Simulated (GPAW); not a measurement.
## Quasiparticle gap of TeWS (2H monolayer) in GPAW

Wanted: ground state, empty states, screening and self-energy for TeWS (2H monolayer).

Main program and level: GPAW 26.7.0; LDA and many-body steps on it, plane waves.

## 1. Starting point

The cell holds 3 atoms: 1 W, 1 S and 1 Te. Cell: a = 3.367 Å, b = 3.367 Å, c = 14.400 Å, α = 90.0°, β = 90.0°, γ = 120.0°. Vacuum lies along c.

The start is a generated structure, not a measured one. Spin-orbit coupling is left out unless a step names it.

## 2. Relaxation

This step: GPAW 26.7.0; DFT, LDA, plane waves, PAW.

A relaxation at this level of theory: leftover forces would pass straight into the levels.

run.py

```python
import json
import numpy as np
from gpaw.mpi import world
from ase import Atoms
from ase.constraints import FixSymmetry
from ase.filters import FrechetCellFilter
from ase.optimize import BFGS
from gpaw import GPAW, PW, FermiDirac

atoms = Atoms(['W', 'S', 'Te'],
    cell=[[3.3675000000, 0.0000000000, 0.0000000000],
      [-1.6837500000, 2.9163405472, 0.0000000000],
      [0.0000000000, 0.0000000000, 14.4000000000]],
    scaled_positions=[[0.3333333333, 0.6666666667, 0.5000000000],
      [0.6666666667, 0.3333333333, 0.6173611110],
      [0.6666666667, 0.3333333333, 0.3826388890]],
    pbc=(True, True, False))
atoms.set_constraint(FixSymmetry(atoms))
atoms.calc = GPAW(mode=PW(550),
    xc='LDA',
    kpts={'size': (9, 9, 1), 'gamma': True},
    occupations=FermiDirac(0.02),
    convergence={'density': 1e-5},
    txt='relax.txt')
steps = []
opt = BFGS(FrechetCellFilter(atoms, mask=[1, 1, 0, 0, 0, 1]), logfile='bfgs.log')
opt.attach(lambda: steps.append([atoms.get_potential_energy(), atoms.cell[:], atoms.positions.copy(), atoms.get_forces()]))
converged = opt.run(fmax=0.03, steps=50)
res = {'converged': bool(converged), 'steps': steps, 'cell': atoms.cell[:], 'frac': atoms.get_scaled_positions()}

if world.rank == 0:
    with open('result.json', 'w') as f:
        json.dump(res, f, default=lambda x: x.tolist())
```

Command:

```bash
$ mpirun -n 12 gpaw python run.py
```

Numbers of over 12 decimals in the logs are rounded to 6 here.

What it wrote:

```text
Step     Time          Energy          fmax
BFGS:    0       -21.971970        5.429451
BFGS:    1       -22.436530        2.387774
BFGS:    2       -22.586440        0.515971
BFGS:    3       -22.594410        0.395708
BFGS:    4       -22.604848        0.188183
BFGS:    5       -22.605681        0.163769
BFGS:    6       -22.608020        0.003909
```

Elapsed: 18 s, on 12 MPI ranks of Arm Neoverse V2, shared host; peak memory 2.8 GiB; 3.5 min of CPU time.

The steps of the relaxation:

```csv
step,energy less that of the first step (eV),largest force (eV/Å)
1,0.0000,5.4295
2,-0.4646,2.3878
3,-0.6145,0.3082
4,-0.6224,0.2124
5,-0.6329,0.1882
6,-0.6337,0.1638
7,-0.6361,0.0039
```

The atoms that moved most (Å):

| atom | dx | dy | dz | length |
| --- | --- | --- | --- | --- |
| W1 | 0.000 | 0.000 | 0.140 | 0.140 |
| S2 | 0.000 | 0.000 | -0.080 | 0.080 |
| Te3 | 0.000 | 0.000 | -0.061 | 0.061 |

The relaxed structure:

```xyz
3
Lattice="3.2882 0.0000 0.0000 -1.6441 2.8477 0.0000 0.0000 0.0000 14.4000" Properties=species:S:1:pos:R:3
W     0.0000    1.8985    7.3405
S     1.6441    0.9492    8.8104
Te    1.6441    0.9492    5.4491
```

## 3. Ground state

The ground-state density comes first.

run.py

```python
import json
import numpy as np
from gpaw.mpi import world
from ase import Atoms
from gpaw import GPAW, PW, FermiDirac

atoms = Atoms(['W', 'S', 'Te'],
    cell=[[3.2882166463, 0.0000000000, 0.0000000000],
      [-1.6441083231, 2.8476791488, 0.0000000000],
      [0.0000000000, 0.0000000000, 14.4000000000]],
    scaled_positions=[[0.3333333333, 0.6666666667, 0.5097547773],
      [0.6666666667, 0.3333333333, 0.6118336310],
      [0.6666666667, 0.3333333333, 0.3784107823]],
    pbc=(True, True, False))
calc = GPAW(mode=PW(450),
    xc='LDA',
    kpts={'size': (12, 12, 1), 'gamma': True},
    occupations=FermiDirac(0.001),
    nbands=-7,
    convergence={'density': 1e-6, 'bands': -3},
    maxiter=100,
    txt='gs.txt')
atoms.calc = calc
res = {'energy': atoms.get_potential_energy()}
kpts = calc.get_ibz_k_points()
res['kpts'] = kpts
res['eigenvalues'] = [calc.get_eigenvalues(kpt=k) for k in range(len(kpts))]
res['n_electrons'] = calc.get_number_of_electrons()
calc.write('gs.gpw')

if world.rank == 0:
    with open('result.json', 'w') as f:
        json.dump(res, f, default=lambda x: x.tolist())
```

Command:

```bash
$ mpirun -n 12 gpaw python run.py
```

What it wrote:

```text
__  _  _
 | _ |_)|_||  |
 |__||  | ||/\| - 26.7.0

Input parameters:
  mode=PW(ecut=450.000000),
  convergence={'density': 1e-06, 'bands': -3},
  kpts=MonkhorstPack(size=(12, 12, 1), gamma=True),
  maxiter=100,
  nbands=-7,
  occupations=Occupations(name='fermi-dirac', width=0.001, fixmagmom=False),
  xc=XC(name='LDA')
  [... matrices ...]
Diagonalizing LCAO Hamiltonian
Converting LCAO to pw mode

           S
        W

           Te

Atoms  # Å, Bohr magnetons
|   | symbol |         x |        y |        z |    initial magnetic moments |
| 0 |      W | -0.000000 | 1.898453 | 7.340469 | ( 0.0000,  0.0000,  0.0000) |
| 1 |      S |  1.644108 | 0.949226 | 8.810404 | ( 0.0000,  0.0000,  0.0000) |
| 2 |     Te |  1.644108 | 0.949226 | 5.449115 | ( 0.0000,  0.0000,  0.0000) |

Unit cell  # Å
| periodic |         x |        y |         z |   lengths |     angles |
|      yes |  3.288217 | 0.000000 |  0.000000 |  3.288217 |  90.000000 |
|      yes | -1.644108 | 2.847679 |  0.000000 |  3.288217 |  90.000000 |
|       no |  0.000000 | 0.000000 | 14.400000 | 14.400000 | 120.000000 |

Number of symmetries: 6
Symmetry operations  # r_c * U_cc + t_c -> r_c
|   | kind |            matrix            |
| 0 |  σ   |  1, 1, 0,  0,-1, 0,  0, 0, 1 |
| 1 |  E   |  1, 0, 0,  0, 1, 0,  0, 0, 1 |
| 2 |  C3  |  0, 1, 0, -1,-1, 0,  0, 0, 1 |
| 3 |  σ   |  0,-1, 0, -1, 0, 0,  0, 0, 1 |
| 4 |  σ   | -1, 0, 0,  1, 1, 0,  0, 0, 1 |
| 5 |  C3  | -1,-1, 0,  1, 0, 0,  0, 0, 1 |

BZ-sampling:
  Number of BZ points: 144
  Number of IBZ points: 19

  Monkhorst-Pack size: [12, 12, 1]
  Monkhorst-Pack shift: [0.041667, 0.041667, 0.0]

K-points  # in reciprocal-cell coordinates
|     |                                coordinates |     weight |
|   0 | ( -0.00000000,  -0.00000000,   0.00000000) | 0.00694444 |
|   1 | (  0.08333333,  -0.00000000,   0.00000000) | 0.04166667 |
|   2 | (  0.16666667,  -0.08333333,   0.00000000) | 0.04166667 |
|   3 | (  0.16666667,  -0.00000000,   0.00000000) | 0.04166667 |
|   4 | (  0.25000000,  -0.08333333,   0.00000000) | 0.08333333 |
|   5 | (  0.25000000,  -0.00000000,   0.00000000) | 0.04166667 |
|   6 | (  0.33333333,  -0.16666667,   0.00000000) | 0.04166667 |
|   7 | (  0.33333333,  -0.08333333,   0.00000000) | 0.08333333 |
|   8 | (  0.33333333,  -0.00000000,   0.00000000) | 0.04166667 |
|   9 | (  0.33333333,   0.33333333,   0.00000000) | 0.01388889 |
| ... |                                            |            |
|  18 | (  0.50000000,   0.50000000,   0.00000000) | 0.02083333 |

Plane wave coefficients: 2947
Cutoff: 450.000000 eV

Spin-components: 1 (collinear spins)
Bands:           20
Projectors:      16
Spin-degeneracy: 2
Datatype:        complex128

  Storage: CPU
  Wave functions: 17_808_320 bytes (1_484_026 per core)
  Projectors: 24_931_648 bytes (2_077_637 per core)
  [... matrices ...]
Parallelization:
  kpt:    4
  domain: 3
  band:   1

Density:
  Valence electrons: 26.0
  Components: 1
  Grid points: [18 18 72]
  Charge: 0.0  # |e|

Potential:
  Grid points: [18 18 72]

species:
  W:
    name:    Tungsten
    Z:       74.0
    valence: 14
    core:    60
    charge:  0.0  # [|e|]
    compensation charges:
      type: gauss
      rc: 0.40  # [Å]
      lmax: 2
    cutoffs:
      filter: 2.36  # [Å]
      core: 3.02  # [Å]
    projectors
    | kind |    occ | energy [eV] | rcut [Å] |
    |   5s |  2.000 |     -79.053 |    1.344 |
    |   6s |  2.000 |      -5.886 |    1.344 |
    |   5p |  6.000 |     -43.417 |    1.355 |
    |   6p |  0.000 |      -1.469 |    1.355 |
    |   5d |  4.000 |      -4.693 |    1.228 |
    |    d |        |      22.518 |    1.228 |

    Using partial waves for W as LCAO basis

  S:
    name:    Sulfur
    Z:       16.0
    valence: 6
    core:    10
    charge:  0.0  # [|e|]
    compensation charges:
      type: gauss
      rc: 0.24  # [Å]
      lmax: 2
    cutoffs:
      filter: 1.77  # [Å]
      core: 1.66  # [Å]
    projectors
    | kind |    occ | energy [eV] | rcut [Å] |
    |   3s |  2.000 |     -17.278 |    0.974 |
    |   3p |  4.000 |      -7.106 |    0.979 |
    |    s |        |       9.933 |    0.974 |
    |    p |        |      20.105 |    0.979 |
    |    d |        |       0.000 |    0.900 |

    Using partial waves for S as LCAO basis

  Te:
    name:    Tellurium
    Z:       52.0
    valence: 6
    core:    46
    charge:  0.0  # [|e|]
    compensation charges:
      type: gauss
      rc: 0.36  # [Å]
      lmax: 2
    cutoffs:
      filter: 2.09  # [Å]
      core: 3.17  # [Å]
    projectors
    | kind |    occ | energy [eV] | rcut [Å] |
    |   5s |  2.000 |     -15.337 |    1.180 |
    |   5p |  4.000 |      -6.113 |    1.196 |
    |    s |        |      11.875 |    1.180 |
    |    p |        |      21.098 |    1.196 |
    |    d |        |       0.000 |    1.238 |

    Using partial waves for Te as LCAO basis

Reference energy: -633978.186300  # eV

eigensolver:
  PPCG
  Converge bands: -3
  niter=2

density mixing:
  MSR1-Mixer
  Pratt-step length: 0.05
  Maximum mixing coefficient: 0.75
  Old densities: 10
  SVD Regularization: 0.005
  Good broyden scale: 1.0
  Trust region scale: 1.0
  Backstep threshold: 4.0
  History deletion threshold: 6.0
  Fourier metric: weight=20.0, sigma=0.015

occupation numbers:
  Fermi-Dirac:
    width: 0.0010  # eV

poisson solver:
  ecut: 3600.000000  # eV

xc functional:
  name: None

Initialization done in: 0.839 s

convergence criteria:
- Maximum integral of absolute [dens]ity change: 1e-06 electrons / valence electron
- Maximum [total energy] change in last 3 cyles: 0.0005 eV / valence electron
- Maximum integral of absolute [eigenst]ate change: 4e-08 eV^2 / valence electron
maximum number of iterations: 100

SCF iterations
|iter     |     time |      energy | eigst |  dens |
|iter:   1|  |  -23.045329 | +0.58 |       |
|iter:   2|  |  -22.906122 | -0.93 | -1.19 |
|iter:   3|  |  -22.681246 | -1.41 | -1.24 |
|iter:   4|  |  -22.593659 | -1.59 | -1.52 |
|iter:   5|  |  -22.597113 | -2.61 | -1.94 |
|iter:   6|  |  -22.594931c| -2.43 | -2.24 |
|iter:   7|  |  -22.592609c| -3.21 | -2.39 |
|iter:   8|  |  -22.592614c| -4.63 | -3.11 |
|iter:   9|  |  -22.592615c| -5.58 | -3.81 |
|iter:  10|  |  -22.592615c| -6.18 | -4.34 |
|iter:  11|  |  -22.592615c| -6.68 | -4.83 |
|iter:  12|  |  -22.592615c| -7.09 | -5.60 |
|iter:  13|  |  -22.592615c| -7.48c| -6.13c|

Converged in 13 steps
SCF loop duration: 2.944 s (0.226 s/step)
Energy contributions relative to reference atoms: (reference = -633978.186300)
  [... matrices ...]
Energy contributions:
  Kinetic:          26.556410
  Coulomb:         -25.798438
  Zero:             -0.007193
  External:          0.000000
  Xc:              -23.343394
  Entropy:          -0.000000
  Spinorbit:         0.000000
  ----------------------------
  Free energy:     -22.592615
  Extrapolated:    -22.592615

dipole moment: (1.743807, -1.006838, -0.117924)  # |e|*Ang

Fermi level: 1.402
Eigenvalues  # (at kpt = [-0.000, -0.000, 0.000])
| band index |      eig [eV] | occ [0-2] |
|          0 |       -72.638 |     2.000 |
|        ... |               |           |
|          5 |       -11.878 |     2.000 |
|          6 |        -5.185 |     2.000 |
|          7 |        -1.852 |     2.000 |
|          8 |        -1.852 |     2.000 |
|          9 |        -1.744 |     2.000 |
|         10 |         0.179 |     2.000 |
|         11 |         0.179 |     2.000 |
|         12 |         1.030 |     2.000 |
|         13 |         3.961 |     0.000 |
|         14 |         3.961 |     0.000 |
|         15 |         5.071 |     0.000 |
|         16 |         5.088 |     0.000 |
|         17 |         5.088 |     0.000 |
|         18 |         6.454 |     0.000 |
|         19 |         6.555 |     0.000 |

Gap: 1.451 eV
Transition (v -> c):
  (s=0, k=0, n=12, [-0.00, -0.00, 0.00]) -> (s=0, k=6, n=13, [0.33, -0.17, 0.00])
Direct/indirect transitions are different
Direct gap: 1.731 eV
Transition at: (s=0, k=9, n=12, [0.33, 0.33, 0.00])
vacuum-level: 6.336  # V
# Writing to gs.gpw (mode='')
  [... matrices ...]
```

Elapsed: 5.3 s, on 12 MPI ranks; peak memory 1.9 GiB; 63 s of CPU time.

This step gave:

| Property | Result |
| --- | --- |
| total energy | -22.59 eV |
| gap | 1.451 eV |
| k of the valence top | 0, 0, 0 |
| k of the conduction bottom | 0.3333, -0.1667, 0 |
| least direct gap | 1.731 eV |

The gap is indirect, with the least direct gap 0.28 eV higher.

## 4. Bands along the symmetry lines

The cheap functional maps the bands first; the places of the edges decide which points the dearer methods must see.

run.py

```python
import json
import numpy as np
from gpaw.mpi import world
from gpaw import GPAW

path = [[0.000000, 0.000000, 0.000000],
    [0.062500, 0.000000, 0.000000],
    [0.125000, 0.000000, 0.000000],
    [0.187500, 0.000000, 0.000000],
    [0.250000, 0.000000, 0.000000],
    [0.312500, 0.000000, 0.000000],
    [0.375000, 0.000000, 0.000000],
    [0.437500, 0.000000, 0.000000],
    [0.500000, 0.000000, 0.000000],
    [0.479167, 0.041667, 0.000000],
    [0.458333, 0.083333, 0.000000],
    [0.437500, 0.125000, 0.000000],
    [0.416667, 0.166667, 0.000000],
    [0.395833, 0.208333, 0.000000],
    [0.375000, 0.250000, 0.000000],
    [0.354167, 0.291667, 0.000000],
    [0.333333, 0.333333, 0.000000],
    [0.291667, 0.291667, 0.000000],
    [0.250000, 0.250000, 0.000000],
    [0.208333, 0.208333, 0.000000],
    [0.166667, 0.166667, 0.000000],
    [0.125000, 0.125000, 0.000000],
    [0.083333, 0.083333, 0.000000],
    [0.041667, 0.041667, 0.000000],
    [0.000000, 0.000000, 0.000000]]
calc = GPAW('gs.gpw').fixed_density(kpts=path,
    symmetry='off',
    nbands=23,
    convergence={'bands': 19},
    txt='bands.txt')
res = {}
kpts = calc.get_ibz_k_points()
res['kpts'] = kpts
res['eigenvalues'] = [calc.get_eigenvalues(kpt=k) for k in range(len(kpts))]
res['n_electrons'] = calc.get_number_of_electrons()

if world.rank == 0:
    with open('result.json', 'w') as f:
        json.dump(res, f, default=lambda x: x.tolist())
```

Command:

```bash
$ mpirun -n 12 gpaw python run.py
```

What it wrote:

```text
Diagonalizing LCAO Hamiltonian
Converting LCAO to pw mode
convergence criteria:
- Maximum integral of absolute [eigenst]ate change: 4e-08 eV^2 / valence electron
maximum number of iterations: 100

SCF iterations
|iter     |     time |      energy | eigst |  dens |
|iter:   1|  |             | +0.95 |       |
|iter:   2|  |             | -0.10 |       |
|iter:   3|  |             | -1.47 |       |
[...]
|iter:   8|  |             | -6.37 |       |
|iter:   9|  |             | -7.06 |       |
|iter:  10|  |             | -7.52c|       |
SCF steps: 10
  __  _  _
 | _ |_)|_||  |
 |__||  | ||/\| - 26.7.0

Input parameters:
  mode=PW(ecut=450.000000),
  convergence={'bands': 19},
  gpts=array([18, 18, 72]),
  kpts=KPoints(kpts=array([[0.      , 0.      , 0.      ],
         [0.0625  , 0.      , 0.      ],
         [0.125   , 0.      , 0.      ],
         [0.1875  , 0.      , 0.      ],
[...]
[0.479167, 0.041667, 0.      ],
         [0.458333, 0.083333, 0.      ],
[...]
[0.416667, 0.166667, 0.      ],
[...]
[0.25    , 0.25    , 0.      ],
[...]
[0.125   , 0.125   , 0.      ],
         [0.083333, 0.083333, 0.      ],
         [0.041667, 0.041667, 0.      ],
         [0.      , 0.      , 0.      ]])),
  maxiter=100,
  nbands=23,
  occupations=Occupations(name='fermi-dirac', width=0.001, fixmagmom=False),
  parallel={},
  symmetry=Symmetry(point_group=False, time_reversal=False),
  xc=XC(name='LDA')
```

Elapsed: 5 s, on 12 MPI ranks; peak memory 1.9 GiB; 58 s of CPU time.

This step gave:

| Item | Value |
| --- | --- |
| gap | 1.451 eV |
| k of the valence top | 0, 0, 0 |
| k of the conduction bottom | 0.1667, 0.1667, 0 |
| least direct gap | 1.731 eV |

The gap is 1.451 eV, as in the run before at this level.

Electronic bands along the path, in eV, zero at the top of the highest filled band:

| point | band 10 | band 11 | band 12 | band 13 | band 14 | band 15 | band 16 | band 17 |
| --- | --- | --- | --- | --- | --- | --- | --- | --- |
| Γ | -2.77 | -0.85 | -0.85 | 0.00 | 2.93 | 2.93 | 4.04 | 4.06 |
| halfway | -2.81 | -1.93 | -1.08 | -0.72 | 1.69 | 2.59 | 3.12 | 4.17 |
| M | -3.23 | -2.15 | -0.91 | -0.58 | 2.25 | 2.41 | 3.42 | 4.49 |
| halfway | -3.47 | -2.64 | -2.08 | -0.36 | 1.95 | 2.78 | 3.40 | 3.85 |
| K | -3.62 | -3.49 | -2.14 | -0.25 | 1.48 | 2.55 | 3.61 | 4.89 |
| halfway | -3.30 | -1.93 | -1.64 | -0.44 | 1.45 | 2.37 | 2.90 | 4.22 |
| Γ | -2.77 | -0.85 | -0.85 | 0.00 | 2.93 | 2.93 | 4.04 | 4.06 |

## 5. Empty states on the mesh, 12×12×1 mesh, 229 bands

The sums over transitions need many empty states on a uniform mesh; this step solves for them.

run.py

```python
import json
import numpy as np
from gpaw.mpi import world
from gpaw import GPAW

calc = GPAW('gs.gpw').fixed_density(kpts={'size': (12, 12, 1), 'gamma': True},
    parallel={'domain': 1, 'band': 1},
    txt='nscf.txt')
calc.diagonalize_full_hamiltonian(nbands=229)
calc.write('full.gpw', mode='all')
res = {}
kpts = calc.get_ibz_k_points()
res['kpts'] = kpts
res['eigenvalues'] = [calc.get_eigenvalues(kpt=k) for k in range(len(kpts))]
res['n_electrons'] = calc.get_number_of_electrons()

if world.rank == 0:
    with open('result.json', 'w') as f:
        json.dump(res, f, default=lambda x: x.tolist())
```

Command:

```bash
$ mpirun -n 12 gpaw python run.py
```

What it wrote:

```text
Diagonalizing LCAO Hamiltonian
Converting LCAO to pw mode
convergence criteria:
- Maximum integral of absolute [eigenst]ate change: 4e-08 eV^2 / valence electron
maximum number of iterations: 100

SCF iterations
|iter     |     time |      energy | eigst |  dens |
|iter:   1|  |             | +0.46 |       |
|iter:   2|  |             | -1.01 |       |
|iter:   3|  |             | -2.23 |       |
[...]
|iter:   9|  |             | -6.63 |       |
|iter:  10|  |             | -7.07 |       |
|iter:  11|  |             | -7.41c|       |
SCF steps: 11
  __  _  _
 | _ |_)|_||  |
 |__||  | ||/\| - 26.7.0

Input parameters:
  mode=PW(ecut=450.000000),
  convergence={'density': 1e-06, 'bands': -3},
  gpts=array([18, 18, 72]),
  kpts=MonkhorstPack(size=(12, 12, 1), gamma=True),
  maxiter=100,
  nbands=20,
  occupations=Occupations(name='fermi-dirac', width=0.001, fixmagmom=False),
  parallel={'domain': 1, 'band': 1},
  xc=XC(name='LDA')
Matrix size: 2929x2929
# Writing to full.gpw (mode='all')
  [... matrices ...]

timing:  # [seconds]
  Total: 38.437  # ━━━━━━━━━━━━━━━━━━━━━━━━━━━━━━━━━━━━━━━━━━━━━━━━━━━━━━━━━━
```

Wall time 42 s (12 MPI ranks); peak memory 8.7 GiB.

Numbers from this step:

```yaml
gap: 1.451 eV
k_of_the_valence_top: 0, 0, 0
k_of_the_conduction_bottom: 0.3333, -0.1667, 0
least_direct_gap: 1.731 eV
k_points_computed: 19
lowest_point_of_the_top_converged_band_above_the_valence_top: 75.0112 eV
```

On this mesh the gap is 1.451 eV.

(Part 1 of 2 ends here.)

[Paths, hosts, dates, memory and timing lines, banners, echoed tables and standing remarks are left out of the program output.]

[Logs are printed without paths, hosts, clocks, repeated set-up lines and the standing remarks that a program may print on its own settings, such as how far it seeks lower states.]

[Runs of the session that timed out or met a known fault of the program may be left out.]

[Hosts, paths, dates, database ids (printed as entryN), source tags and the programs' standing remarks are cut or masked in the printed files.]
